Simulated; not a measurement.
**Carriers in Si7Ge (alloy, x = 0.125, one random ordering in a cell of 16 atoms, cell built by hand)**

Wanted: the gap, valleys, effective masses and constant-relaxation-time transport of Si7Ge (alloy, x = 0.125, one random ordering in a cell of 16 atoms, cell built by hand).

Main program and level: unnamed code; DFT r2SCAN, scalar-relativistic, plane waves, PAW; PAW set soft_1.

The structure was built from a prototype and need not be the compound's stable phase.

## 1. Starting point

Symmetry: R-3m, No. 166, trigonal system. Conventional cell: a = 7.721 Å, b = 7.721 Å, c = 18.912 Å, α = 90.00°, β = 90.00°, γ = 120.00°. Si has 3 Si at 2.36 Å and 1 Ge at 2.36 Å nearest. Nearest to Si lie 1 Ge at 2.36 Å and 3 Si at 2.36 Å. Nearest to Si lie 4 Si at 2.36 Å. Nearest to Ge lie 4 Si at 2.36 Å. Farther neighbours are not listed.

## 2. A first look on a coarse mesh

A cheap first run: it tells metal from semiconductor and sets the mesh and the occupations of what follows.

input.yaml

```yaml
crystal:
  lattice:
    - [3.860361, 2.228781, 6.303943]
    - [-3.860361, 2.228781, 6.303943]
    - [0.0, -4.457561, 6.303943]
  atoms:
    - { symbol: Si, position: [0.6875, 0.6875, 0.1875] }
    - { symbol: Si, position: [0.6875, 0.6875, 0.6875] }
    - { symbol: Si, position: [0.1875, 0.6875, 0.6875] }
    - { symbol: Si, position: [0.1875, 0.6875, 0.1875] }
    - { symbol: Si, position: [0.6875, 0.1875, 0.6875] }
    - { symbol: Si, position: [0.6875, 0.1875, 0.1875] }
    - { symbol: Ge, position: [0.1875, 0.1875, 0.1875] }
    - { symbol: Si, position: [0.1875, 0.1875, 0.6875] }
    - { symbol: Ge, position: [0.8125, 0.8125, 0.8125] }
    - { symbol: Si, position: [0.8125, 0.8125, 0.3125] }
    - { symbol: Si, position: [0.3125, 0.8125, 0.3125] }
    - { symbol: Si, position: [0.3125, 0.8125, 0.8125] }
    - { symbol: Si, position: [0.8125, 0.3125, 0.3125] }
    - { symbol: Si, position: [0.8125, 0.3125, 0.8125] }
    - { symbol: Si, position: [0.3125, 0.3125, 0.8125] }
    - { symbol: Si, position: [0.3125, 0.3125, 0.3125] }
kpoints:
  mp_grid: { grid: [4, 4, 4] }
hamiltonian:
  xc: r2scan
  pseudopotentials: { kind: paw, paw: { folder: soft_1 } }
scf:
  occupations: { method: gaussian, width: 0.1 }
output:
  forces: true
  stress: true
  eigenvalues: true
```

On the command line:

```
> dft run input.yaml --threads 4 --pin off --max-ram 10240MiB --backend cpu --events-out ev --progress --plain --runs-dir out
```

Numbers of over 12 decimals in the logs are rounded to 6 here.

The program printed:

```text
Engine: dft, x86_64-unknown-linux-gnu
Pseudopotentials: kind: paw
Pseudopotential: Si, paw, valence charge 4, recommended cutoff 500 eV (meta_gga), soft_1/Si.paw
Pseudopotential: Ge, paw, valence charge 14, recommended cutoff 500 eV (meta_gga), soft_1/Ge.paw
Functional definition: r2SCAN
  parameter k0 = 0.174
  parameter k1 = 0.065
  parameter a1 = 4.9479
  exchange = r2scan_x(k0 = k0, k1 = k1, a1 = a1)
  correlation = r2scan_c
Crystal: 16 atoms, lattice volume = 325.431 Å³
Basis set: ecut = 500 eV, 8363 PW (Γ), exchange–correlation on 240×240×240 points (64 copies of the dense FFT grid, shifted against one another)
Bands: 58, of which v1, the nominal top of the filled ones, is band 42 counted from 1 (41 counted from 0)
Symmetry: 12 space group operations
Space group: R-3m (ITA 166), of the structure as read, at distance tolerance 6.9e-5 Å
k-points: 13 of 64
Non-local potential: Si, projectors of the file, l = 0: 2, l = 1: 2, l = 2: 1
Non-local potential: Ge, projectors of the file, l = 0: 2, l = 1: 2, l = 2: 3, l = 3: 1
PAW form: soft (Blöchl's): semilocal exchange-correlation on the pseudo side does not see the compensation charge
PAW frozen core: Si, regenerated for the run's functional (the file was generated under x = pbe(κ = 0.804, μ = 0.219515), c = pbe(β = 0.066725))
PAW frozen core: Ge, regenerated for the run's functional (the file was generated under x = pbe(κ = 0.804, μ = 0.219515), c = pbe(β = 0.066725))
PAW one-centre angular grid: Si, 302 points (default); XC on 160 Gauss nodes
PAW one-centre angular grid: Ge, 590 points (default); XC on 160 Gauss nodes
Initial density: superposition of atomic densities (chi_scale 0.1, normalization cell, long waves kept (reshape's long-wave potential 0.02 eV rms))
Initial wavefunctions: pseudopotential atomic-orbital guess
Functional: x = r2scan, c = r2scan; τ floored in thin density (d = 2e-4 eV/Å³)
SCF iter   1: F=—  HF=-17552.395441 eV  |F-HF|=—  |Δ(HF+E_count)|=         —  Δρ=4.51e-2  dr2=5.72e0  dr2_τ=9.73e-2  ethr=3.10e-3  ⟨swp⟩=9.9  Hψ=4100  notcnv=0
preconditioner: auto → Resta (q_TF=auto, 2.177 Å⁻¹)  ε∞=4.7  [insulator: Δε(μ)=0.914 eV  Ē_g=8.590 eV  σ=0.100 eV  W_gap=1.00  n_scr=58 (ndim 8)  ℏωp=16.5 eV  f_vac=0.000  D(μ)=0.00/eV (n_scr^D=0)  ε∞_Penn≈4.7]
SCF iter   2: F=—  HF=-17552.465365 eV  |F-HF|=—  |Δ(HF+E_count)|=   6.99e-2  Δρ=2.74e-2  dr2=2.16e0  dr2_τ=5.50e-3  ethr=3.10e-3  ⟨swp⟩=2.5  Hψ=978  notcnv=0  defer=114
SCF iter   3: F=—  HF=-17552.620189 eV  |F-HF|=—  |Δ(HF+E_count)|=   1.55e-1  Δρ=2.17e-3  dr2=2.32e-2  dr2_τ=1.78e-4  ethr=2.57e-3  ⟨swp⟩=3.6  Hψ=1118  notcnv=0  defer=49
automatic band count: iteration 3 solves 53 bands in place of 58: the levels show a gap, and the empty bands left out lie too high to hold charge; the band table lists the bands solved (type scf.n_extra_bands for more)
SCF iter   4: F=—  HF=-17552.625897 eV  |F-HF|=—  |Δ(HF+E_count)|=   5.71e-3  Δρ=6.87e-4  dr2=1.24e-3  dr2_τ=2.38e-5  ethr=2.76e-5  ⟨swp⟩=2.4  Hψ=1067  notcnv=0  defer=49
SCF iter   5: F=—  HF=-17552.626897 eV  |F-HF|=—  |Δ(HF+E_count)|=   1.00e-3  Δρ=1.78e-4  dr2=9.41e-5  dr2_τ=1.46e-6  ethr=1.48e-6  ⟨swp⟩=2.0  Hψ=1186  notcnv=0  defer=49
SCF iter   6: F=—  HF=-17552.626826 eV  |F-HF|=—  |Δ(HF+E_count)|=   7.06e-5  Δρ=6.61e-5  dr2=1.14e-5  dr2_τ=1.21e-7  ethr=1.12e-7  ⟨swp⟩=2.0  Hψ=1235  notcnv=0  defer=49
SCF iter   7: F=—  HF=-17552.626831 eV  |F-HF|=—  |Δ(HF+E_count)|=   4.60e-6  Δρ=1.20e-5  dr2=3.64e-7  dr2_τ=5.95e-9  ethr=1.36e-8  ⟨swp⟩=2.0  Hψ=1186  notcnv=0  defer=49
SCF iter   8: F=-17552.626831 eV  HF=-17552.626831 eV  |F-HF|=1.78e-8  |Δ(HF+E_count)|=   1.57e-7  Δρ=2.30e-6  dr2=2.16e-8  dr2_τ=3.08e-10  ethr=1.19e-10  ⟨swp⟩=14.8  Hψ=3649  notcnv=0
SCF 1 converged in 8 iterations: F = -17552.626831 eV  dr2 = 2.16e-8
  greatest PAW one-centre occupation: 0.998 electrons in one spin orbital (limit 2), on the Ge atom at site 8 (counted from 0), in its partial waves of l = 2
SCF converged after 8 iterations
Free energy (F): -17552.626831 eV
Harris-Foulkes:  -17552.626831 eV  (|F-HF|=1.78e-8)
Internal energy: -17552.626831 eV  (E = F + TS)
E sigma→0 (E₀):  -17552.626831 eV
Fermi energy:    6.849445 eV
--- Per-component energies (eV) ---
  E_band       = -297.180135
  E_kinetic    = 755.520764
  E_local      = -6046.720102  (includes V_loc(G=0)·N_el)
  E_nonlocal   = 747.048415
  E_hartree    = 2845.108807
  E_xc         = -869.518801
  E_vxc        = -847.628408  (∫ρ·V_xc dr)
  E_paw        = -11310.892748  (= ΣΔE_a)
  E_vpaw       = -630.291860  (= ΣTr[D̂ρ^β])
  E_aug_tail   = 0.000181  (compensation charges beyond the density's cutoff)
  E_vtau       = 34.666391  (kinetic-family band-sum trace: ∫τ·v_τ [+ j·A + Jᵃ·Aᵃ] dr)
  E_ewald      = -3669.931762
  E_core_change = -3.241584  (= ΣΔE_core)
  E_smearing   = -0.000000  (= −TS)
  E_closure    = 0.000000  (closes the sum)
  Σ components = -17552.626831   (vs F -17552.626831, Δ=0.00e0)
--- Forces (eV/Å), atoms counted from 1 ---
  atom   1  Si    -0.00000000    -0.40963309     0.12548698
  atom   2  Si    -0.00000000    -0.00000001    -0.41567459
  atom   3  Si     0.35475267     0.20481655     0.12548696
  atom   4  Si     0.01564591    -0.00903317     0.01268909
  atom   5  Si    -0.35475267     0.20481655     0.12548696
  atom   6  Si    -0.01564591    -0.00903317     0.01268909
  atom   7  Ge     0.00000000    -0.00000000    -0.00041896
  atom   8  Si     0.00000000     0.01806634     0.01268909
  atom   9  Ge    -0.00000000     0.00000000     0.00041896
  atom  10  Si    -0.00000000    -0.01806634    -0.01268909
  atom  11  Si     0.35475267    -0.20481655    -0.12548696
  atom  12  Si     0.01564591     0.00903317    -0.01268909
  atom  13  Si    -0.35475267    -0.20481655    -0.12548696
  atom  14  Si    -0.01564591     0.00903317    -0.01268909
  atom  15  Si    -0.00000000     0.40963309    -0.12548698
  atom  16  Si     0.00000000     0.00000001     0.41567459
  max |Σ_I F_I| component: 2.13e-16 eV/Å
--- Stress (GPa, compression-positive) ---
        0.477583       0.000000       0.000000
        0.000000       0.477583      -0.000000
       -0.000000      -0.000000       0.477267
  P = ⅓ Tr σ = 0.4775 GPa (4.775 kbar)
--- Band table (eV; the first three rows and the last of 13) ---
  k-point 0: bands = [... 38 lower, 5.1921, 6.4574, 6.4577, 6.4577, 7.2487, 7.2665, 7.4284, 7.4284, ... 7 higher]
  k-point 1: bands = [... 38 lower, 5.2731, 5.2739, 6.1451, 6.1461, 7.5105, 7.5564, 7.6150, 8.2459, ... 7 higher]
  k-point 2: bands = [... 38 lower, 5.6115, 5.6115, 5.6525, 5.6530, 8.0884, 8.1168, 8.2373, 8.2463, ... 7 higher]
  k-point 12: bands = [... 38 lower, 5.5982, 5.5982, 5.6650, 5.6650, 8.0715, 8.1353, 8.1435, 8.1435, ... 7 higher]
```

Elapsed: 34 s, on 4 threads of Intel Xeon at 2.50GHz (Skylake/Cascade Lake), shared host; peak memory 1.7 GiB; 84 s of CPU time.

Numbers from this step:

```
free energy                         : -17552.6268 eV
pressure                            : 0.4775 GPa
energy per atom                     : -1097.0392 eV
volume per atom                     : 20.34 Å³/atom
VBM k                               : 0, 0, 0
CBM k                               : 0, 0, 0
gap on the ground-state mesh        : 0.7910 eV
direct gap on the ground-state mesh : 0.7910 eV
```

Force by atom:

| atom | x (eV/Å) | y (eV/Å) | z (eV/Å) | size |
| --- | --- | --- | --- | --- |
| Si1 | 0.000 | -0.410 | 0.125 | 0.428 |
| Si2 | 0.000 | 0.000 | -0.416 | 0.416 |
| Si3 | 0.355 | 0.205 | 0.125 | 0.428 |
| Si4 | 0.016 | -0.009 | 0.013 | 0.022 |
| Si5 | -0.355 | 0.205 | 0.125 | 0.428 |
| Si6 | -0.016 | -0.009 | 0.013 | 0.022 |
| Ge7 | 0.000 | 0.000 | 0.000 | 0.000 |
| Si8 | 0.000 | 0.018 | 0.013 | 0.022 |
| Ge9 | 0.000 | 0.000 | 0.000 | 0.000 |
| Si10 | 0.000 | -0.018 | -0.013 | 0.022 |
| Si11 | 0.355 | -0.205 | -0.125 | 0.428 |
| Si12 | 0.016 | 0.009 | -0.013 | 0.022 |
| Si13 | -0.355 | -0.205 | -0.125 | 0.428 |
| Si14 | -0.016 | 0.009 | -0.013 | 0.022 |
| Si15 | 0.000 | 0.410 | -0.125 | 0.428 |
| Si16 | 0.000 | 0.000 | 0.416 | 0.416 |

The cell starts near rest (0.5 GPa), and the mesh shows a gap of 0.79 eV.

[end of part 1 of 4]

[Launcher and loader lines and one remark on files are left out of these logs.]

[Logs are printed without paths, hosts, clocks, repeated set-up lines and the standing remarks that a program may print on its own settings, such as how far it seeks lower states.]

[Hosts, paths, dates, database ids (printed as entryN), source tags and the programs' standing remarks are cut or masked in the printed files.]
